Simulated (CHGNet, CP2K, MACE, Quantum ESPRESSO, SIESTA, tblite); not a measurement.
# How strongly do the parts of graphene on t-HfO2(111) (54 atoms) bind? Programs compared

How much energy holds the two parts of graphene on t-HfO2(111) (54 atoms) together at one geometry, and how far do cheaper bases, tight binding and learned potentials lie from plane waves?

The results are calculated values.

## (1) The cell

The cell holds 54 atoms (24 O, 12 Hf and 18 C), with edges of 7.40, 7.40 and 25.95 Å. Recipe: 1 layer(s) of graphene at its own lattice constant on a slab of t-HfO2(111) strained in the plane by up to 3.1 % to a common cell of 47 Å^2; gaps of 3.25 Å as starting values, 15 Å of vacuum, lowest layers held; not relaxed, displaced by a Gaussian of 0.01 Å. Lattice constants are starting values near those of PBE. Regions: t-HfO2(111), 36 atoms; graphene, 18 atoms.

## (2) The reference input

Quantum ESPRESSO 7.5: Kohn-Sham DFT, PBE+D3(BJ), SSSP efficiency 1.3.0 pseudopotentials, plane waves. Its input, pw.in, for the unchanged cell:

```
&control
  calculation = 'scf'
  pseudo_dir = './pseudo'
  outdir = './tmp'
  disk_io = 'none'
  tprnfor = .true.
/
&system
  ibrav = 0
  nat = 54
  ntyp = 3
  ecutwfc = 60
  ecutrho = 480
  nosym = .true.
  occupations = 'smearing'
  smearing = 'fd'
  degauss = 0.003675
  vdw_corr = 'dft-d3'
  dftd3_version = 4
  dftd3_threebody = .false.
/
&electrons
  conv_thr = 2.7e-07
  electron_maxstep = 100
  mixing_beta = 0.2
  mixing_mode = 'local-TF'
  diagonalization = 'david'
/
ATOMIC_SPECIES
O 15.999 O.upf
Hf 178.490 Hf.upf
C 12.011 C.upf
CELL_PARAMETERS angstrom
7.40100 0.00000 0.00000
-3.70050 6.40945 0.00000
0.00000 0.00000 25.94547
ATOMIC_POSITIONS crystal
O 0.25632 0.25135 0.28886
O 0.68585 0.71966 0.29959
Hf 0.55245 0.39915 0.32341
Hf 0.05149 0.40262 0.32250
[... 48 atom lines left out ...]
C 0.66639 0.66648 0.71094
C 0.88697 0.77697 0.71055
K_POINTS gamma
```

```console
$ OMP_NUM_THREADS=1 mpirun -np 4 pw.x -in pw.in > output.txt
```

Wall time 4.4 min (4 MPI ranks of Arm Neoverse V2, shared host); peak memory 2.6 GiB.

It converged with an r.m.s. force component of 0.58 eV/Å.

## (3) Levels of theory

Every level solves the same cells as single points, and levels with atom-centred bases add cells with ghost atoms. CPU time is summed over a level's finished runs, on a host shared with the other runs, so it is rough; the force column is the median over cells of the r.m.s. difference of force components from the reference.

| level | basis or training data | k-points | runs finished | CPU time | peak memory (GiB) | force difference (meV/Å) |
| --- | --- | --- | --- | --- | --- | --- |
| QE, PBE+D3(BJ) | plane waves, SSSP efficiency, 60/480 Ry | Γ | 7 of 7 | 1.7 h | 2.6 | reference |
| CP2K double zeta, PBE+D3(BJ) | DZVP-MOLOPT-SR, GTH-PBE potentials, 600 Ry | Γ | 9 of 9 | - | - | 69 |
| QE, PBE | plane waves, SSSP efficiency, 60/480 Ry | Γ | 7 of 7 | 1.7 h | 2.6 | 21 |
| tblite GFN1-xTB | tight binding with its own dispersion term | Γ | 2 of 7 | - | - | 241 |
| CHGNet r2SCAN | trained on r2SCAN plane-wave data | - | 7 of 7 | - | - | 386 |
| MACE MP-0b3 medium | trained on PBE(+U) plane-wave data | - | 7 of 7 | - | - | 401 |

Runs without a converged result: tblite GFN1-xTB, 5 single points (not converged). A level enters a table below only where it finished every cell that the table needs.

The reference's own r.m.s. force component runs from 540 to 659 meV/Å over these cells.

## (4) Interaction energy

Whole cell less its two parts, each frozen at its place in the whole and solved in the same cell at the same level, so that each level's energy zero cancels. The face is 47.44 Å²; the nearest atoms of the two parts stand 3.28 Å apart. Counterpoise: each part solved again with the other's basis functions left in place, without its atoms.

```csv
level,interaction (eV),per area (meV/Å²),with counterpoise (meV/Å²),pairwise dispersion term (meV/Å²),the rest (meV/Å²),"net force on the upper part, outwards (eV/Å)"
"QE, PBE+D3(BJ)",-0.848,-17.9,-,-18.1,0.2,-0.39
"CP2K double zeta, PBE+D3(BJ)",-1.050,-22.1,-18.8,-18.4,-3.7,-0.65
"QE, PBE",0.009,0.2,-,-,-,0.21
CHGNet r2SCAN,-0.343,-7.2,-,-,-,-0.47
MACE MP-0b3 medium,0.306,6.4,-,-,-,0.79
```

The rest is the uncorrected interaction less the dispersion term. Worked for the reference: -36614.0951 eV for the whole, less -32099.6648 and -4513.5826 eV for the parts, leaves -0.8477 eV; over 47.44 Å² that is -17.9 meV/Å², or -0.29 J/m².

## (5) Moving the upper part

The upper part is moved rigidly along the normal; energies are in meV/Å², less that of the unmoved cell at the same level, with no counterpoise.

```csv
level,-0.3 Å,+0.4 Å,+1.2 Å,+3 Å
"QE, PBE+D3(BJ)",-1.59,3.71,9.85,15.23
"CP2K double zeta, PBE+D3(BJ)",-3.43,5.53,13.45,19.53
"QE, PBE",2.48,-0.83,-0.66,-0.22
CHGNet r2SCAN,-1.87,4.35,8.11,7.23
MACE MP-0b3 medium,6.34,-5.01,-8.07,-6.45
```

## (6) What came out

With plane waves (PBE+D3(BJ)) the parts bind by 17.9 meV/Å² at this geometry: the dispersion term gives -18.1 and the rest 0.2 meV/Å². The reference's net force on the upper part is 0.39 eV/Å towards the lower one, so its minimum lies at another spacing. CP2K double zeta, PBE+D3(BJ) gives -22.1 meV/Å²; counterpoise takes 3.4 off the binding and leaves -18.8, closer to the reference.

CP2K double zeta, PBE+D3(BJ) shares the reference's dispersion term within 1 meV/Å², so agreement with it tests only the rest. The net force on the upper part has the other sign in QE, PBE and MACE MP-0b3 medium. QE, PBE gives 0.2 meV/Å², which is the reference less its dispersion term, as it must be. The learned potentials give -7.2 (CHGNet r2SCAN) and 6.4 (MACE MP-0b3 medium) meV/Å². They carry no dispersion term, so the fair yardstick is the reference without it, 0.2 meV/Å² (a potential trained on r2SCAN data answers to another functional). Among the positions run, the reference is lowest at -0.3 Å, an end of the range; QE, PBE at +0.4 Å and MACE MP-0b3 medium at +1.2 Å.

**Limits.** The parts are frozen, so their deformation isn't counted. Without counterpoise, atom-centred bases tend to overbind, since each part borrows the other's functions; counterpoise can overcorrect a small basis. The parts also feel their periodic images across the vacuum, and no dipole correction is made. No level relaxed the geometry, so these aren't equilibrium binding energies. The reference samples only Γ, in a cell whose shortest periodic width is 6 Å. Spin–orbit coupling is left out, which matters for the levels of the heavy elements. The reference isn't exact: its cutoffs and mesh weren't converged further here. The learned potentials mimic data converged in k, so the sampling error of the reference's coarse mesh counts against them here, while programs on the same mesh share it. Where levels are smeared, the DFT runs use Fermi–Dirac occupations at 580 K (0.05 eV), and energies are free energies.

[Logs are printed without paths, hosts, clocks, repeated set-up lines and the standing remarks that a program may print on its own settings, such as how far it seeks lower states.]

[Hosts, paths, dates, database ids (printed as entryN), source tags and the programs' standing remarks are cut or masked in the printed files.]
